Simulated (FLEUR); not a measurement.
# 1 ML Fe on Pt(111), 3 substrate layers: from one collinear state to anisotropy

Aim: the anisotropy of 1 ML Fe on Pt(111), 3 substrate layers from single passes in the potential of one collinear state.

Program: FLEUR MaX-R8.1. Level of theory: PBE; all-electron FLAPW film, Dirac cores, scalar-relativistic bands. Results are calculated unless marked as measured.

**1. The structure**

The cell holds 4 atoms: 3 Pt and 1 Fe. Cell: a = 2.773 Å, b = 2.773 Å, c = 20.611 Å, α = 90.0°, β = 90.0°, γ = 120.0°. Pseudomorphic film, hard-sphere layer spacings, unrelaxed. Vacuum lies along c.

**2. The magnetic state**

The force theorems are single passes in this state's potential, so it has to be converged first.

No symmetry is used, so that later steps may turn the spins freely; k and −k are joined. FLEUR takes the sheet as a true film: the images along c are dropped, heights are typed in bohr, and the vacuum on both sides is semi-infinite. inpgen writes inp.xml from crystal.txt; cutoffs, mixing, functional, smearing and local orbitals are then set in the file. The k list scf (kpts.xml, not shown) is a Γ-centred 10×10×1 mesh; where the ranks do not divide the number of points, some are split in two of half the weight.

File inp.xml:

```
<?xml version="1.0" encoding="UTF-8" standalone="no"?>
<fleurInput fleurInputVersion="0.39">
   <comment>
      FePt3
   </comment>
   <calculationSetup>
      <cutoffs Kmax="3.6" Gmax="10.8" GmaxXC="10.8" numbands="0"/>
      <scfLoop itmax="150" minDistance="0.00002" maxIterBroyd="15" imix="Anderson" alpha="0.03" precondParam="0.0" spinf="2.0" sdNocoIR="T"/>
      <coreElectrons ctail="F" frcor="F" kcrel="0" coretail_lmax="0"/>
      <xcFunctional name="pbe" relativisticCorrections="F"/>
      <magnetism jspins="2" l_noco="F" l_ss="F">
         <qss>0.0 0.0 0.0</qss>
         <mtNocoParams l_mperp="F" l_mtNocoPot="F" l_relaxSQA="F" mag_mixing_scheme="0" mix_RelaxWeightOffD="1.0" l_constrained="F" mix_constr="1.0"/>
         <sourceFreeMag l_sourceFree="F" l_scaleMag="F" mag_scale="1.0"/>
      </magnetism>
      <soc l_soc="F" theta="0.0" phi="0.0" spav="F"/>
      <expertModes spex="0" secvar="F"/>
      <geometryOptimization l_f="F" forcealpha="1.0" forcemix="BFGS" epsdisp="0.00001" epsforce="0.00001"/>
      <ldaU l_linMix="F" mixParam="0.05" spinf="1.0"/>
   </calculationSetup>
   <cell>
      <bzIntegration valenceElectrons="64.0" mode="hist" fermiSmearingEnergy="0.00183747">
         <kPointListSelection listName="scf"/>
         <xi:include xmlns:xi="http://www.w3.org/2001/XInclude" href="kpts.xml"> </xi:include>
      </bzIntegration>
      <xi:include xmlns:xi="http://www.w3.org/2001/XInclude" href="sym.xml"> </xi:include>
      <filmLattice scale="1.0" dVac="18.01" dTilda="20.51">
         <bravaisMatrixFilm>
            <row-1>    5.2403994645954279     0.0000000119619664</row-1>
            <row-2>   -2.6201997426439645     4.5383190563311446</row-2>
         </bravaisMatrixFilm>
         <vacuumEnergyParameters vacuum="1" spinUp="-.25" spinDown="-.25"/>
         <vacuumEnergyParameters vacuum="2" spinUp="-.25" spinDown="-.25"/>
      </filmLattice>
   </cell>
   <atomSpecies>
      <species name="Platinum (Pt)" element="Pt" atomicNumber="78">
         <mtSphere radius="2.36" gridPoints="781" logIncrement="0.017"/>
         <atomicCutoffs lmax="8" lnonsphr="6"/>
         <electronConfig flipSpins="F">
            <coreConfig>(1s1/2) (2s1/2) (2p1/2) (2p3/2) (3s1/2) (3p1/2) (3p3/2) (4s1/2) (3d3/2) (3d5/2) (4p1/2) (4p3/2) (5s1/2) (4d3/2) (4d5/2) (4f5/2) (4f7/2)</coreConfig>
            <valenceConfig>(5p1/2) (5p3/2) (6s1/2) (5d3/2) (5d5/2)</valenceConfig>
            <stateOccupation state="(6s1/2)" spinUp="0.500000" spinDown="0.500000"/>
            <stateOccupation state="(5d3/2)" spinUp="1.800000" spinDown="1.800000"/>
            <stateOccupation state="(5d5/2)" spinUp="2.700000" spinDown="2.700000"/>
         </electronConfig>
         <energyParameters s="6" p="6" d="5" f="5"/>
         <lo type="SCLO" l="1" n="5" eDeriv="0"/>
      </species>
      <species name="Iron (Fe) 2.800" element="Fe" atomicNumber="26">
         <mtSphere radius="2.36" gridPoints="781" logIncrement="0.016"/>
         <atomicCutoffs lmax="8" lnonsphr="6"/>
         <electronConfig flipSpins="F">
            <coreConfig>(1s1/2) (2s1/2) (2p1/2) (2p3/2)</coreConfig>
            <valenceConfig>(3s1/2) (3p1/2) (3p3/2) (4s1/2) (3d3/2) (3d5/2)</valenceConfig>
            <stateOccupation state="(3d3/2)" spinUp="1.4" spinDown="1.0"/>
            <stateOccupation state="(3d5/2)" spinUp="3.0" spinDown="0.6"/>
         </electronConfig>
         <energyParameters s="4" p="4" d="3" f="4"/>
         <lo type="SCLO" l="0" n="3" eDeriv="0"/>
         <lo type="SCLO" l="1" n="3" eDeriv="0"/>
      </species>
   </atomSpecies>
   <atomGroups>
      <atomGroup species="Platinum (Pt)">
         <filmPos label="                   1">.0000000000 .0000000000 -6.2461221173</filmPos>
         <force calculate="T" relaxXYZ="TTT"/>
         <nocoParams  alpha="0.0" beta="0.0"/>
      </atomGroup>
      <atomGroup species="Platinum (Pt)">
         <filmPos label="                   2">-1.000/3.000 1.000/3.000 -1.9674024688</filmPos>
         <force calculate="T" relaxXYZ="TTT"/>
         <nocoParams  alpha="0.0" beta="0.0"/>
      </atomGroup>
      <atomGroup species="Platinum (Pt)">
         <filmPos label="                   3">1.000/3.000 -1.000/3.000 2.3113171798</filmPos>
         <force calculate="T" relaxXYZ="TTT"/>
         <nocoParams  alpha="0.0" beta="0.0"/>
      </atomGroup>
      <atomGroup species="Iron (Fe) 2.800">
         <filmPos label="                   4">.0000000000 .0000000000 6.2461221173</filmPos>
         <force calculate="T" relaxXYZ="TTT"/>
         <nocoParams  alpha="0.0" beta="0.0"/>
      </atomGroup>
   </atomGroups>
   <output dos="F" band="F" slice="F">
      <bandDOS minEnergy="-.5*Htr" maxEnergy="0.5*Htr" sigma="0.015" storeEVData="T"/>
      <plotting iplot="0" polar="F">
         <plot TwoD="T" vec1="  1.0  0.0  0.0" vec2="  0.0  1.0  0.0" vec3="  0.0  0.0  1.0" zero="  0.0  0.0 -0.5" file="plot"/>
      </plotting>
      <moessbauerParams electricFieldGradient="F" isomerShift="F" coreHyperfine="F" valenceHyperfine="F"/>
   </output>
</fleurInput>
```

File crystal.txt:

```
FePt3
&input film=T cartesian=F /
2.77309997273  0.00000000633  0.00000000000
-1.38654999184  2.40157502045  0.00000000000
0.00000000000  0.00000000000  1.00000000000
1.8897261246
1.0 1.0 1.0

4
78 0.00000000000  0.00000000000  -6.24612211730
78 0.66666666667  0.33333333333  -1.96740246875
78 0.33333333333  0.66666666667  2.31131717980
26 0.00000000000  0.00000000000  6.24612211730 : 2.800

&kpt div1=10 div2=10 div3=1 gamma=T /
```

Run with:

```sh
$ OMP_NUM_THREADS=1 inpgen -f crystal.txt -nosym -noco > inpgen.log  # inp.xml is then edited as shown
$ OMP_NUM_THREADS=1 mpirun -n 4 fleur_MPI > fleur.log
```

The log of the run:

```text
Welcome to FLEUR        (www.flapw.de)
      MaX-Release 8.1          (www.max-centre.eu)

 ========== k-point set info ==========
 Selected k-point list: scf
 k-point list type: mesh
 0 x 0 x 0
 Number of k points: 52

 ------------Calculation Setup---------------------------
 Number of MPI-tasks      :            4
 Number of PE/node        :            4
 Number of OMP-threads    :            1
 k-points in parallel     :            4
 pe's per k-point         :            1
 No of k-point loops      :           13
 Eigenvalue solver        :       lapack
 Number of basis functions:          419
 Approximate size of matrices (H+S) per k-point:         0.005 GB
 --------------------------------------------------------
 Iteration:     1   Distance:      54.97893634 me/bohr^3
 Iteration:     2   Distance:      87.53635409 me/bohr^3
 Iteration:     3   Distance:      17.27125572 me/bohr^3
 Iteration:     4   Distance:      31.89376597 me/bohr^3
 Iteration:     5   Distance:      21.30323402 me/bohr^3
 Iteration:     6   Distance:      11.86652062 me/bohr^3
 Iteration:     7   Distance:       8.14090988 me/bohr^3
 Iteration:     8   Distance:      13.78528225 me/bohr^3
 Iteration:     9   Distance:       7.74835913 me/bohr^3
 Iteration:    10   Distance:       7.60783141 me/bohr^3
[... 45 iterations left out ...]
 Iteration:    56   Distance:       0.00009304 me/bohr^3
 Iteration:    57   Distance:       0.00008614 me/bohr^3
 Iteration:    58   Distance:       0.00028550 me/bohr^3
 Iteration:    59   Distance:       0.00005632 me/bohr^3
 Iteration:    60   Distance:       0.00004413 me/bohr^3
 Iteration:    61   Distance:       0.00003251 me/bohr^3
 Iteration:    62   Distance:       0.00005871 me/bohr^3
 Iteration:    63   Distance:       0.00002247 me/bohr^3
 Iteration:    64   Distance:       0.00002289 me/bohr^3
 Iteration:    65   Distance:       0.00001606 me/bohr^3

 ********************************************************************
 Run finished successfully
 Stop message:
   all done
 ********************************************************************

--- out.xml (last complete iteration) ---
<iteration numberForCurrentRun="   65" overallNumber="   65">
         [... left out ...]
         <bandgap value="0.0000000228" units="eV"/>
         <sumValenceSingleParticleEnergies value="-67.7968281738" units="Htr"/>
         <FermiEnergy value="-0.1642035619" units="Htr"/>
         <valenceDensity>
            <mtCharges spin="1">
               <mtCharge atomType="1" total="6.9351506" s="0.2031285" p="3.0955907" d="3.6175127" f="0.0150489"/>
               <mtCharge atomType="2" total="6.9789966" s="0.1959917" p="3.1254765" d="3.6306607" f="0.0216701"/>
               <mtCharge atomType="3" total="7.1557056" s="0.2090384" p="3.1305272" d="3.7904412" f="0.0206314"/>
               <mtCharge atomType="4" total="8.8799130" s="1.1876711" p="3.1337182" d="4.5452135" f="0.0100194"/>
            </mtCharges>
            <mtCharges spin="2">
               <mtCharge atomType="1" total="6.9982798" s="0.2036672" p="3.0947369" d="3.6809892" f="0.0150092"/>
               <mtCharge atomType="2" total="7.0355523" s="0.1994837" p="3.1259432" d="3.6835339" f="0.0214659"/>
               <mtCharge atomType="3" total="6.8826268" s="0.2156275" p="3.1387274" d="3.5040794" f="0.0196468"/>
               <mtCharge atomType="4" total="5.8532595" s="1.1815551" p="3.1448776" d="1.5143779" f="0.0095098"/>
            </mtCharges>
            <spinDependentCharge spin="1" total="33.5777552" interstitial="3.5078144" mtSpheres="29.9497659" vacuum1="0.0560521" vacuum2="0.0641228"/>
            <spinDependentCharge spin="2" total="30.4222452" interstitial="3.5420561" mtSpheres="26.7697184" vacuum1="0.0454727" vacuum2="0.0649980"/>
            <totalCharge value="64.0000003486"/>
         </valenceDensity>
         [... left out ...]
         <allElectronCharges>
            <spinDependentCharge spin="1" total="131.5777552" interstitial="3.5111074" mtSpheres="127.9464729" vacuum1="0.0560521" vacuum2="0.0641228"/>
            <spinDependentCharge spin="2" total="128.4222452" interstitial="3.5453508" mtSpheres="124.7664237" vacuum1="0.0454727" vacuum2="0.0649980"/>
            <totalCharge value="260.0000003852"/>
         </allElectronCharges>
         <magneticMomentsInMTSpheres units="muBohr">
            <globalMagMoment atomType="1" vec="0.00000   0.00000  -0.06313"/>
            <localMagMoment atomType="1" vec="0.00000   0.00000  -0.06313"/>
            <globalMagMoment atomType="2" vec="0.00000   0.00000  -0.05655"/>
            <localMagMoment atomType="2" vec="0.00000   0.00000  -0.05655"/>
            <globalMagMoment atomType="3" vec="0.00000   0.00000   0.27308"/>
            <localMagMoment atomType="3" vec="0.00000   0.00000   0.27308"/>
            <globalMagMoment atomType="4" vec="0.00000   0.00000   3.02665"/>
            <localMagMoment atomType="4" vec="0.00000   0.00000   3.02665"/>
         </magneticMomentsInMTSpheres>
         <moessbauerParams unitsHFF="kG" unitsIS="e/bohr^3" unitsEFG="Htr/bohr^2">
         </moessbauerParams>
         <totalEnergy value="   -56612.9260533157" units="Htr">
            <sumOfEigenvalues value="   -34868.0073914531">
               <coreElectrons value="-34800.2105632793"/>
               <valenceElectrons value="-67.7968281738"/>
            </sumOfEigenvalues>
            <densityCoulombPotentialIntegral value="-98015.0449049260"/>
            <densityEffectivePotentialIntegral value="-99490.4570757325"/>
            <chargeDenXCDenIntegral value="-1127.8623692456"/>
            <FockExchangeEnergyValence value="0.0000000000"/>
            <FockExchangeEnergyCore value="0.0000000000"/>
            <atomTypeDependentContributions atomType="1">
               <electronNucleiInteractionDifferentMTs value="23166.2609464482"/>
               <MadelungTerm value="-26.2183838059"/>
            </atomTypeDependentContributions>
            <atomTypeDependentContributions atomType="2">
               <electronNucleiInteractionDifferentMTs value="23167.9258297952"/>
               <MadelungTerm value="-24.1059473877"/>
            </atomTypeDependentContributions>
            <atomTypeDependentContributions atomType="3">
               <electronNucleiInteractionDifferentMTs value="23168.2614371359"/>
               <MadelungTerm value="-23.5166638718"/>
            </atomTypeDependentContributions>
            <atomTypeDependentContributions atomType="4">
               <electronNucleiInteractionDifferentMTs value="1518.9518367095"/>
               <MadelungTerm value="-4.7498707323"/>
            </atomTypeDependentContributions>
            <tkbTimesEntropy value="0.0020607255"/>
            <freeEnergy value="-56612.9281140411"/>
            <extrapolationTo0K value="-56612.9270836784"/>
         </totalEnergy>
         <densityConvergence units="me/bohr^3">
            <chargeDensity spin="1" distance="0.0000067338"/>
            <chargeDensity spin="2" distance="0.0000141335"/>
            <overallChargeDensity distance="0.0000152415"/>
            <spinDensity distance="0.0000160591"/>
         </densityConvergence>
      </iteration>
```

Elapsed: 5.7 min, on 4 MPI ranks of Arm Neoverse V1, shared host; peak memory 0.87 GiB; 23 min of CPU time.

Spin moment in the muffin-tin sphere by atom:

```
atom  spin moment in the muffin-tin sphere (μB)
 Pt1                                      -0.06
 Pt2                                      -0.06
 Pt3                                       0.27
 Fe4                                       3.03
```

This step gave:

| Quantity | Value |
| --- | --- |
| free energy | -1540516.2534 eV |
| program's band gap on this mesh (in a metal only a level spacing) | 2.28e-8 eV |
| magnetization | 3.155 μB |
| final state | ferromagnetic, with opposed induced moments |

After 65 cycles the largest moment stands at 3.03 μB.

**3. Anisotropy by the force theorem, rung 1**

Anisotropy is a small difference, so it is taken from sums over occupied states at a frozen potential, where most errors cancel.

One pass with spin–orbit coupling for each direction, from the saved density. The k list mae (kpts.xml, not shown) is a Γ-centred 17×17×1 mesh.

inp.xml, as its differences from that of step 2:

```diff
@@ -6,4 +6,4 @@
    <calculationSetup>
-      <cutoffs Kmax="3.6" Gmax="10.8" GmaxXC="10.8" numbands="0"/>
-      <scfLoop itmax="150" minDistance="0.00002" maxIterBroyd="15" imix="Anderson" alpha="0.03" precondParam="0.0" spinf="2.0" sdNocoIR="T"/>
+      <cutoffs Kmax="3.6" Gmax="10.8" GmaxXC="10.8" numbands="128"/>
+      <scfLoop itmax="1" minDistance="0.00002" maxIterBroyd="15" imix="Anderson" alpha="0.03" precondParam="0.0" spinf="2.0" sdNocoIR="T"/>
       <coreElectrons ctail="F" frcor="F" kcrel="0" coretail_lmax="0"/>
@@ -15,3 +15,3 @@
       </magnetism>
-      <soc l_soc="F" theta="0.0" phi="0.0" spav="F"/>
+      <soc l_soc="T" theta="0.0" phi="0.0" spav="F"/>
       <expertModes spex="0" secvar="F"/>
@@ -22,3 +22,3 @@
       <bzIntegration valenceElectrons="64.0" mode="hist" fermiSmearingEnergy="0.00183747">
-         <kPointListSelection listName="scf"/>
+         <kPointListSelection listName="mae"/>
          <xi:include xmlns:xi="http://www.w3.org/2001/XInclude" href="kpts.xml"> </xi:include>
@@ -92,2 +92,5 @@
    </output>
+   <forceTheorem>
+      <MAE theta="0.0 1.5707963 1.5707963" phi="0.0 0.0 1.5707963"/>
+   </forceTheorem>
 </fleurInput>
```

Run with:

```sh
$ OMP_NUM_THREADS=1 mpirun -n 4 fleur_MPI -warn_only > fleur.log
```

The log of the run:

```text
[banner, memory and clock lines left out]
Welcome to FLEUR        (www.flapw.de)
      MaX-Release 8.1          (www.max-centre.eu)

 ========== k-point set info ==========
 Selected k-point list: mae
 k-point list type: mesh
 0 x 0 x 0
 Number of k points: 292

 [... set-up left out ...]
 ********************************************************************
 Run finished successfully
 Stop message:
   Forcetheorem MAE
 ********************************************************************

--- out.xml (force theorem) ---
<Forcetheorem_MAE Angles="3" units="Htr">
            <Angle theta="0.0000000" phi="0.0000000" ev-sum="-67.927088828"/>
            <Angle theta="1.5707963" phi="0.0000000" ev-sum="-67.927112725"/>
            <Angle theta="1.5707963" phi="1.5707963" ev-sum="-67.927112714"/>
         </Forcetheorem_MAE>
```

Wall time 1.9 min (4 MPI ranks); peak memory 1.4 GiB.

Anisotropy energies, by row:

```
axis  x  y  z  band energy less the first axis' (meV a cell)
   z  0  0  1                                              0
   x  1  0  0                                        -0.6503
   y  0  1  0                                          -0.65
```

Shape anisotropy is not in these numbers.

**4. Anisotropy by the force theorem, rung 2**

A second rung shows how far the first can be trusted.

The k list mae (kpts.xml, not shown) is a Γ-centred 27×27×1 mesh.

inp.xml is that of step 3.

The log of the run:

```text
[banner, memory and clock lines left out]
Welcome to FLEUR        (www.flapw.de)
      MaX-Release 8.1          (www.max-centre.eu)

 ========== k-point set info ==========
 Selected k-point list: mae
 k-point list type: mesh
 0 x 0 x 0
 Number of k points: 732

 [... set-up left out ...]
 ********************************************************************
 Run finished successfully
 Stop message:
   Forcetheorem MAE
 ********************************************************************

--- out.xml (force theorem) ---
<Forcetheorem_MAE Angles="3" units="Htr">
            <Angle theta="0.0000000" phi="0.0000000" ev-sum="-67.927151611"/>
            <Angle theta="1.5707963" phi="0.0000000" ev-sum="-67.927162962"/>
            <Angle theta="1.5707963" phi="1.5707963" ev-sum="-67.927163034"/>
         </Forcetheorem_MAE>
```

Elapsed: 4.7 min, on 4 MPI ranks; peak memory 2.9 GiB; 19 min of CPU time.

Anisotropy energies, by row:

```
axis  x  y  z  band energy less the first axis' (meV a cell)
   z  0  0  1                                              0
   x  1  0  0                                        -0.3089
   y  0  1  0                                        -0.3108
```

(Part 1 of 2 ends here.)

[Logs and program files are shortened in this print: banners, set-up blocks, solver, clock and traceback lines can be left out without a mark of their own.]

[Logs are printed without paths, hosts, clocks, repeated set-up lines and the standing remarks that a program may print on its own settings, such as how far it seeks lower states.]

[Hosts, paths, dates, database ids (printed as entryN), source tags and the programs' standing remarks are cut or masked in the printed files.]

[Where a cell is said to come from a database of computed structures, the database is the Materials Project.]
